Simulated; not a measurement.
# NbB2/AlN/Cd: conductance for both polarities, part 5 of 6

Wanted: the change of resistance of NbB2/AlN/Cd with the barrier's polarity. The lower electrode is NbB2 AlB2(0001), the upper one Cd hcp(0001); the barrier is AlN wurtzite(0001) (whole bilayers). In the first transport cell, after relaxation, the nearest pair of electrode and barrier is Nb–N at 2.61 Å, at a slant, at the lower face and Cd–Al at 3.12 Å, at a slant, at the upper one. All share a net of side 3.12 Å, which strains the lower electrode by +0.3 %, the upper one by +3.0 % and the barrier by -0.3 %, against typed lattice constants near PBE's. The first steps treat the bulk electrodes alone.

PBE DFT, plane waves, PAW files (the session's first sound run).

So far, transmission at the Fermi level (a spin, zone mean): step 5 (T(E) of the junction, polarity N face on the lower electrode, gap between the …) 7.7e-4; step 6 (conductance on a fine mesh, polarity N face on the lower electrode, gap between …) 7.7e-4. Also channels of the lower lead: step 5 1.33; step 6 1.32.

## 8. T(E) of the junction, polarity Al face on the lower electrode, gap between the electrodes 13.06 Å

This step: PBE DFT, plane waves, PAW files; ballistic transmission by layer matching between semi-infinite leads.

System of this step: NbB2/AlN/Cd. The cell holds 35 atoms: 6 Nb, 10 B, 4 Al, 4 N and 11 Cd. Cell: a = 3.120 Å, b = 3.120 Å, c = 70.226 Å, α = 90.0°, β = 90.0°, γ = 120.0°. Regions: left electrode, 16 atoms (6 Nb and 10 B); barrier, 8 atoms (4 Al and 4 N); right electrode, 11 atoms (11 Cd). Vacuum lies along c.

A wide window again for the changed junction, to set beside the first polarity.

The input, input.yaml:

```yaml
crystal:
  lattice:
    - [3.12, 0.0, 0.0]
    - [-1.56, 2.7019992598, 0.0]
    - [0.0, 0.0, 70.2261703184]
  atoms:
    - { symbol: Nb, position: [0.0, 0.0, 0.0996779401] }
    - { symbol: B, position: [0.33333333, 0.66666667, 0.1233221173] }
    - { symbol: B, position: [0.66666667, 0.33333333, 0.1233221173] }
    - { symbol: Nb, position: [0.0, 0.0, 0.1469662945] }
    - { symbol: B, position: [0.33333333, 0.66666667, 0.1706104716] }
    - { symbol: B, position: [0.66666667, 0.33333333, 0.1706104716] }
    - { symbol: Nb, position: [0.0, 0.0, 0.1942546488] }
    - { symbol: B, position: [0.33333333, 0.66666667, 0.217898826] }
    - { symbol: B, position: [0.66666667, 0.33333333, 0.217898826] }
    - { symbol: Nb, position: [0.0, 0.0, 0.2415430031] }
    - { symbol: B, position: [0.33333333, 0.66666667, 0.2651871803] }
    - { symbol: B, position: [0.66666667, 0.33333333, 0.2651871803] }
    - { symbol: Nb, position: [0.0, 0.0, 0.2888313575] }
    - { symbol: B, position: [0.33333333, 0.66666667, 0.3124755346] }
    - { symbol: B, position: [0.66666667, 0.33333333, 0.3124755346] }
    - { symbol: Nb, position: [0.0, 0.0, 0.3341603584] }
    - { symbol: Al, position: [0.33333333, 0.66666667, 0.371766803] }
    - { symbol: "N", position: [0.66666667, 0.33333333, 0.3807685526] }
    - { symbol: Al, position: [0.66666667, 0.33333333, 0.4083514356] }
    - { symbol: "N", position: [0.33333333, 0.66666667, 0.4164835821] }
    - { symbol: Al, position: [0.33333333, 0.66666667, 0.4440265357] }
    - { symbol: "N", position: [0.66666667, 0.33333333, 0.4520202434] }
    - { symbol: Al, position: [0.66666667, 0.33333333, 0.4795906574] }
    - { symbol: "N", position: [0.33333333, 0.66666667, 0.4877417004] }
    - { symbol: Cd, position: [0.66666667, 0.33333333, 0.520181704] }
    - { symbol: Cd, position: [0.33333333, 0.66666667, 0.5577734059] }
    - { symbol: Cd, position: [0.66666667, 0.33333333, 0.5958343675] }
    - { symbol: Cd, position: [0.33333333, 0.66666667, 0.633895329] }
    - { symbol: Cd, position: [0.66666667, 0.33333333, 0.6719562906] }
    - { symbol: Cd, position: [0.33333333, 0.66666667, 0.7100172521] }
    - { symbol: Cd, position: [0.66666667, 0.33333333, 0.7480782137] }
    - { symbol: Cd, position: [0.33333333, 0.66666667, 0.7861391752] }
    - { symbol: Cd, position: [0.66666667, 0.33333333, 0.8242001368] }
    - { symbol: Cd, position: [0.33333333, 0.66666667, 0.8622610983] }
    - { symbol: Cd, position: [0.66666667, 0.33333333, 0.9003220599] }
kpoints:
  mp_grid: { grid: [12, 12, 1] }
scf:
  occupations: { method: fermi_dirac, width: 0.1 }
  max_iter: 150
hamiltonian:
  xc: pbe
output:
  transmission:
    kmesh: [12, 12]
    e_range: [-2, 3]
    de: 0.1
    leads: [[6, 9], [29, 31]]
  dos: { projected: true, e_range: [-6, 5], de: 0.05 }
  write_potential: true
  write_density: true
  volumetric_format: npy
```

On the command line:

```
$ dft run input.yaml --threads 4 --pin off --max-ram 10240MiB --backend cpu --events-out ev --progress --plain --runs-dir out
```

Numbers of over 12 decimals in the logs are rounded to 6 here.

The log of the run:

```text
[...]
Crystal: 35 atoms, lattice volume = 592.023 Å³
Basis set: ecut = 420 eV, 11503 PW (Γ)
Bands: 216, of which v1, the nominal top of the filled ones, is band 180 counted from 1 (179 counted from 0)
Symmetry: 6 space group operations
[...]
k-points: 19 of 144 (time reversal used)
[...]
SCF iter   1: F=—  HF=-123376.431299 eV  |F-HF|=—  |Δ(HF+E_count)|=         —  Δρ=8.29e-3  dr2=5.39e1  ethr=1.77e-3  ⟨swp⟩=9.3  Hψ=18471  notcnv=0  defer=56
[...]
SCF iter  10: F=-123376.172468 eV  HF=-123376.172468 eV  |F-HF|=1.84e-8  |Δ(HF+E_count)|=   7.31e-9  Δρ=1.10e-6  dr2=3.01e-8  ethr=2.78e-11  ⟨swp⟩=15.9  Hψ=14310  notcnv=0
SCF 1 converged in 10 iterations: F = -123376.172468 eV  dr2 = 3.01e-8
[...]
transmission: 106 of 1045 steps passed
transmission: 210 of 1045 steps passed
[...]
transmission: 1045 of 1045 steps passed
[...]
SCF converged after 10 iterations
Free energy (F): -123376.172468 eV
[...]
Internal energy: -123375.799761 eV  (E = F + TS)
E sigma→0 (E₀):  -123375.986115 eV
Entropy (-TS):   -0.372707 eV (-10.649 meV/atom)
Fermi energy:    11.154236 eV
[...]
--- Band table (eV; the first three rows and the last of 19) ---
  k-point 0: bands = [... 176 lower, 9.9764, 9.9764, 10.2382, 10.2859, 10.2859, 10.5316, 10.5316, 10.7315, ... 32 higher]
  k-point 1: bands = [... 176 lower, 10.0291, 10.0648, 10.1953, 10.2236, 10.4437, 10.5146, 10.6251, 10.8944, ... 32 higher]
  k-point 2: bands = [... 176 lower, 9.9155, 10.1889, 10.5068, 10.5630, 10.6180, 10.9933, 11.0981, 11.1388, ... 32 higher]
  k-point 18: bands = [... 176 lower, 11.2599, 11.3449, 11.5200, 11.6005, 11.6016, 11.6293, 11.7236, 11.9491, ... 32 higher]
--- Transmission ---
  basis      : 73 plane waves across, 55 finite elements along
  points     : 19, standing for a mesh of 12 x 12
[...]
channels       : 1.326389e0 a spin
[...]
slowest decay  : 0.0590 /Å at (0.3333, 0.3333)
[...]
channels       : 1.006944e0 a spin
[...]
slowest decay  : 0.0153 /Å at (0.4167, 0.1667)
  junction   : crystal 0 to crystal 1, 16.71 to 46.55 Å
    transmission   : 2.818901e-3 a spin
[...]
```

It took 2.9 min on 4 threads of Arm Neoverse V2, shared host; peak memory 4.3 GiB.

This step gave:

| Quantity | Value |
| --- | --- |
| free energy | -123376.1725 eV |
| Fermi energy | 11.15 eV |
| transmission at the Fermi level (a spin, zone mean) | 0.002819 |
| channels of the lower lead | 1.326 |
| channels of the upper lead | 1.007 |
| potential step in the lower lead | 38.2 meV |
| potential step in the upper lead | 12.6 meV |

One spin. Table of transmission, zone mean by energy, zero at the Fermi level:

energy (eV), transmission, zone mean and a bar:
```
    -2.00     0.0036 ###
    -1.80     0.0030 ###
    -1.70     0.0026 ##
    -1.50     0.0018 ##
    -1.30     0.0095 #########
    -1.20     0.0309 ##############################
    -1.10     0.0228 ######################
    -1.00     0.0098 #########
    -0.80     0.0032 ###
    -0.60     0.0008 #
    -0.40     0.0017 #
    -0.30     0.0092 #########
    -0.10     0.0020 ##
     0.00     0.0028 ###
     0.10     0.0015 #
     0.20     0.0018 ##
     0.40     0.0093 #########
     0.60     0.0024 ##
     0.80     0.0013 #
     0.90     0.0007 #
     1.10     0.0004 
     1.30     0.0003 
     1.40     0.0003 
     1.60     0.0003 
     1.80     0.0005 
     2.00     0.0002 
     2.10     0.0002 
     2.30     0.0002 
     2.50     0.0004 
     2.70     0.0008 #
     2.80     0.0010 #
     2.90     0.0063 ######
     3.00     0.0012 #
```

One spin. Open channels, zone mean against energy, zero at the Fermi level:

| energy (eV) | lower lead | upper lead |
| --- | --- | --- |
| -2.00 | 0.229 | 0.924 |
| -1.80 | 0.257 | 1.01 |
| -1.70 | 0.271 | 1.05 |
| -1.50 | 0.312 | 1.01 |
| -1.30 | 0.521 | 1.01 |
| -1.10 | 0.785 | 1.01 |
| -1.00 | 0.701 | 0.799 |
| -0.80 | 0.743 | 0.799 |
| -0.60 | 0.951 | 0.785 |
| -0.40 | 1.08 | 0.743 |
| -0.30 | 1.20 | 0.868 |
| -0.10 | 1.24 | 0.951 |
| 0.00 | 1.33 | 1.01 |
| 0.10 | 1.35 | 1.09 |
| 0.20 | 1.35 | 1.17 |
| 0.40 | 1.75 | 0.924 |
| 0.60 | 1.83 | 1.17 |
| 0.80 | 2.03 | 1.19 |
| 0.90 | 2.08 | 1.19 |
| 1.10 | 2.01 | 1.30 |
| 1.30 | 2.16 | 1.34 |
| 1.40 | 1.99 | 1.34 |
| 1.60 | 1.78 | 1.38 |
| 1.80 | 1.81 | 1.26 |
| 2.00 | 1.89 | 1.42 |
| 2.10 | 1.85 | 1.38 |
| 2.30 | 2.15 | 1.30 |
| 2.50 | 2.08 | 1.49 |
| 2.70 | 2.08 | 1.65 |
| 2.80 | 2.17 | 1.65 |
| 3.00 | 1.77 | 1.51 |

Transmission over k1 and k2. At 0.0000 eV from the Fermi level.

Ten even steps from '_' (0.00 × 1e-2) to '@' (2.97 × 1e-2):
```
______....______________
________________________
__..____________..______
__..____**__**____..____
__________@@@@__________
________**@@__@@**______
____________@@@@________
______..____**__**____..
________..____________..
________________________
________________....____
________________________
```
Columns: k1 (b1) from -0.5 to 0.417; rows upwards: k2 (b2) from -0.5 to 0.417.

Open channels of the lower lead over k1 and k2. At 0.0000 eV from the Fermi level.

Ten even steps from '0' (0.00) to '9' (5.00):
```
202222022222
220424022202
424444442422
222462642222
224426624422
000466966400
222442662442
222224626422
422424444442
220222042402
222222022220
022422022422
```
Columns: k1 (b1) from -0.5 to 0.417; rows upwards: k2 (b2) from -0.5 to 0.417.

Open channels of the upper lead over k1 and k2. At 0.0000 eV from the Fermi level.

Ten even steps from '_' (0.00) to '@' (3.00):
```
**__--------__**__****__
----____--____----**@@**
----__--------__----****
----------------------__
**--__------------__--**
**____--------------____
****--__------------__--
--__--------------------
--****----__--------__--
--**@@**----____--____--
**__****__**__--------__
****------******------**
```
Columns: k1 (b1) from -0.5 to 0.417; rows upwards: k2 (b2) from -0.5 to 0.417.

Projected DOS an atom over height of the atomic layer and energy from the Fermi level. Layers: Nb B2 Nb B2 Nb B2 Nb B2 Nb B2 Nb Al N Al N Al N Al N Cd Cd Cd Cd Cd Cd Cd Cd Cd Cd Cd; projections on atoms miss part of the total, and the computed bands can run out at the top of the range; a column is the mean of 2 neighbouring layers, the last of those left over.

Ten even steps from '_' (0.00 states/eV) to '@' (0.99 states/eV), each cell a mean:
```
..::::::::----==::____________
----------##::....____________
**==----++**__________________
##======++##__________________
%%@@%%%%@@++__________________
==##@@%%##--__________________
##******++==________........__
@@##******==______............
##++++++==##______............
%%==++====%%______..::........
%%--------++______::::........
@@::::::::++______::..........
++......::@@::__..**..........
::........--..::++@@::..::..::
--::....::--==##%%**::::::::::
==--::::--++**@@%%++::..::::::
------======##%%++==::::::::::
==++++++**==++++==--::::::::::
++##%%%%##--++==----..::....::
--######**--==--==--::::::::::
--========::----++++..........
::==----==::====++::..........
```
Columns: height of the atomic layer (Å) from 7.83 to 61.9 (not evenly spaced); rows upwards: energy from the Fermi level (eV) from -6 to 5.

At the Fermi level the transmission is 0.0028, as a zone mean for one spin on this coarse mesh. At the Fermi level the layers of this cell's barrier hold from 0.0046 to 0.15 states an eV and atom. In the worse lead the potential repeats within 38 meV, which the program flags as too much for a lead, so G carries that doubt.

## 9. Conductance, polarity Al face on the lower electrode, gap between the electrodes 13.06 Å

The conductance of the changed junction, on the mesh and energies of the first conductance run.

input.yaml: that of step 8 with these lines changed.

```diff
@@ -50,9 +50,5 @@
   transmission:
-    kmesh: [12, 12]
-    e_range: [-2, 3]
-    de: 0.1
+    kmesh: [30, 30]
+    e_range: [-0.26, 0.27]
+    de: 0.0375
     leads: [[6, 9], [29, 31]]
-  dos: { projected: true, e_range: [-6, 5], de: 0.05 }
-  write_potential: true
-  write_density: true
-  volumetric_format: npy
```

The log of the run:

```text
[...]
Crystal: 35 atoms, lattice volume = 592.023 Å³
Basis set: ecut = 420 eV, 11503 PW (Γ)
Bands: 216, of which v1, the nominal top of the filled ones, is band 180 counted from 1 (179 counted from 0)
Symmetry: 6 space group operations
[...]
k-points: 19 of 144 (time reversal used)
[...]
SCF iter   1: F=—  HF=-123376.431299 eV  |F-HF|=—  |Δ(HF+E_count)|=         —  Δρ=8.29e-3  dr2=5.39e1  ethr=1.77e-3  ⟨swp⟩=9.3  Hψ=18471  notcnv=0  defer=56
[...]
SCF iter  10: F=-123376.172468 eV  HF=-123376.172468 eV  |F-HF|=1.84e-8  |Δ(HF+E_count)|=   7.31e-9  Δρ=1.10e-6  dr2=3.01e-8  ethr=2.78e-11  ⟨swp⟩=15.9  Hψ=14310  notcnv=0
SCF 1 converged in 10 iterations: F = -123376.172468 eV  dr2 = 3.01e-8
[...]
transmission: 480 of 4732 steps passed
transmission: 948 of 4732 steps passed
[...]
transmission: 4732 of 4732 steps passed
SCF converged after 10 iterations
Free energy (F): -123376.172468 eV
[...]
Internal energy: -123375.799761 eV  (E = F + TS)
E sigma→0 (E₀):  -123375.986115 eV
Entropy (-TS):   -0.372707 eV (-10.649 meV/atom)
Fermi energy:    11.154236 eV
[...]
--- Band table (eV; the first three rows and the last of 19) ---
  k-point 0: bands = [... 176 lower, 9.9764, 9.9764, 10.2382, 10.2859, 10.2859, 10.5316, 10.5316, 10.7315, ... 32 higher]
  k-point 1: bands = [... 176 lower, 10.0291, 10.0648, 10.1953, 10.2236, 10.4437, 10.5146, 10.6251, 10.8944, ... 32 higher]
  k-point 2: bands = [... 176 lower, 9.9155, 10.1889, 10.5068, 10.5630, 10.6180, 10.9933, 11.0981, 11.1388, ... 32 higher]
  k-point 18: bands = [... 176 lower, 11.2599, 11.3449, 11.5200, 11.6005, 11.6016, 11.6293, 11.7236, 11.9491, ... 32 higher]
--- Transmission ---
  basis      : 73 plane waves across, 52 finite elements along
  points     : 91, standing for a mesh of 30 x 30
[...]
filled         : 34.4 meV under the level at which it is neutral
    channels       : 1.318889e0 a spin
[...]
slowest decay  : 0.0573 /Å at (0.3333, 0.3333)
[...]
filled         : 10.4 meV under the level at which it is neutral
    channels       : 9.411111e-1 a spin
[...]
slowest decay  : 0.0093 /Å at (0.2000, 0.1333)
  junction   : crystal 0 to crystal 1, 16.71 to 46.55 Å
    transmission   : 2.388937e-3 a spin
[...]
resistance     : 3.2186e-1 Ω µm² beyond half of each lead's own
```

Run time: 3.6 min. Hardware: 4 threads; peak memory 3.6 GiB.

Numbers from this step:

- transmission at the Fermi level (a spin, zone mean): 0.002389
- channels of the lower lead: 1.319
- channels of the upper lead: 0.9411
- ballistic conductance of the upper lead: 8.52e14 S/m²
- junction conductance: 3.10e12 S/m²
- error estimates by source, in the log's order: 1.8, 0, 26.9, 82.3, 13.4 %
- resistance-area product beyond the leads: 0.3219 Ω um²

One spin. The transmission, zone mean by energy, zero at the Fermi level:

| energy (eV) | transmission, zone mean |
| --- | --- |
| -0.260 | 0.00267 |
| -0.223 | 0.00605 |
| -0.185 | 0.00539 |
| -0.147 | 0.00194 |
| -0.110 | 0.00206 |
| -0.072 | 0.00316 |
| -0.035 | 0.00455 |
| 0.003 | 0.00239 |
| 0.040 | 0.00266 |
| 0.077 | 0.00307 |
| 0.115 | 0.00275 |
| 0.152 | 0.00192 |
| 0.190 | 0.00158 |
| 0.228 | 0.00166 |
| 0.265 | 0.00190 |

One spin. Table of open channels, zone mean by energy, zero at the Fermi level:

| energy (eV) | lower lead | upper lead |
| --- | --- | --- |
| -0.260 | 1.15 | 0.792 |
| -0.223 | 1.14 | 0.792 |
| -0.185 | 1.19 | 0.832 |
| -0.147 | 1.24 | 0.826 |
| -0.110 | 1.28 | 0.866 |
| -0.072 | 1.32 | 0.852 |
| -0.035 | 1.35 | 0.866 |
| 0.003 | 1.32 | 0.941 |
| 0.040 | 1.35 | 0.981 |
| 0.077 | 1.39 | 0.988 |
| 0.115 | 1.40 | 0.921 |
| 0.152 | 1.44 | 0.921 |
| 0.190 | 1.47 | 0.954 |
| 0.228 | 1.45 | 1.02 |
| 0.265 | 1.54 | 0.981 |

Transmission over k1 and k2. At 0.0025 eV from the Fermi level.

Values in units of 1e-2, 12 rows by 16 columns, each cell a mean:
```
0.0 0.0 0.1 0.5 0.4 0.5 0.3 0.1 0.0 0.0 0.0 0.0 0.1 0.1 0.0 0.0
0.0 0.1 0.1 0.1 0.2 0.1 0.2 0.0 0.0 0.1 0.0 0.0 0.0 0.0 0.0 0.0
0.3 0.6 0.1 0.1 0.1 0.0 0.0 0.1 0.0 0.0 0.7 0.3 0.1 0.0 0.0 0.1
0.3 0.5 0.1 0.0 0.1 0.7 0.1 0.2 0.7 0.0 0.0 0.3 0.4 0.2 0.0 0.0
0.0 0.5 0.1 0.0 0.0 0.3 1.9 1.4 1.9 0.2 0.0 0.0 0.5 0.1 0.0 0.0
0.0 0.0 0.0 0.0 0.1 0.9 2.0 1.1 0.8 1.7 1.1 0.4 0.0 0.0 0.0 0.0
0.0 0.0 0.1 0.1 0.1 0.1 0.4 1.2 1.4 1.8 0.9 0.1 0.1 0.0 0.1 0.0
0.0 0.0 0.0 0.6 0.4 0.0 0.0 0.3 1.7 0.9 1.2 0.3 0.0 0.0 0.6 0.4
0.1 0.0 0.0 0.1 0.2 0.3 0.2 0.1 0.3 0.0 0.1 0.3 0.1 0.0 0.5 0.3
0.2 0.1 0.0 0.0 0.1 0.4 0.3 0.1 0.0 0.0 0.0 0.0 0.0 0.0 0.3 0.4
0.0 0.0 0.0 0.0 0.0 0.0 0.0 0.0 0.0 0.1 0.6 0.3 0.6 0.1 0.0 0.0
0.0 0.0 0.0 0.1 0.1 0.1 0.0 0.0 0.0 0.0 0.2 0.3 0.3 0.2 0.0 0.0
```
Columns: k1 (b1) from -0.5 to 0.467; rows upwards: k2 (b2) from -0.5 to 0.467.

G = 3.1e12 S/m² (1/G = 0.323 Ω µm²), 4.7 times the step before of this kind. The largest error estimate is 82 %, from the leads' potential steps. In the worse lead the potential repeats within 38 meV, which the program flags as too much for a lead, so G carries that doubt.

## 10. Electroresistance

This step: Tunnel electroresistance (G_up - G_down) / G_down from the conductances of both polarities, PBE DFT, plane waves, PAW files.

No new run: the two polarities are divided.

Numbers from this step:

| Property | Result |
| --- | --- |
| conductance, first polarity (S/m²) | 6.58e11 |
| conductance, second polarity (S/m²) | 3.10e12 |
| electroresistance | -79 % |

The two conductances carry error estimates of up to 35 % and 82 %, which the ratio inherits.

(Part 5 of 6 ends here.)

[Logs are printed without paths, hosts, clocks, repeated set-up lines and the standing remarks that a program may print on its own settings, such as how far it seeks lower states.]

[Hosts, paths, dates, database ids (printed as entryN), source tags and the programs' standing remarks are cut or masked in the printed files.]
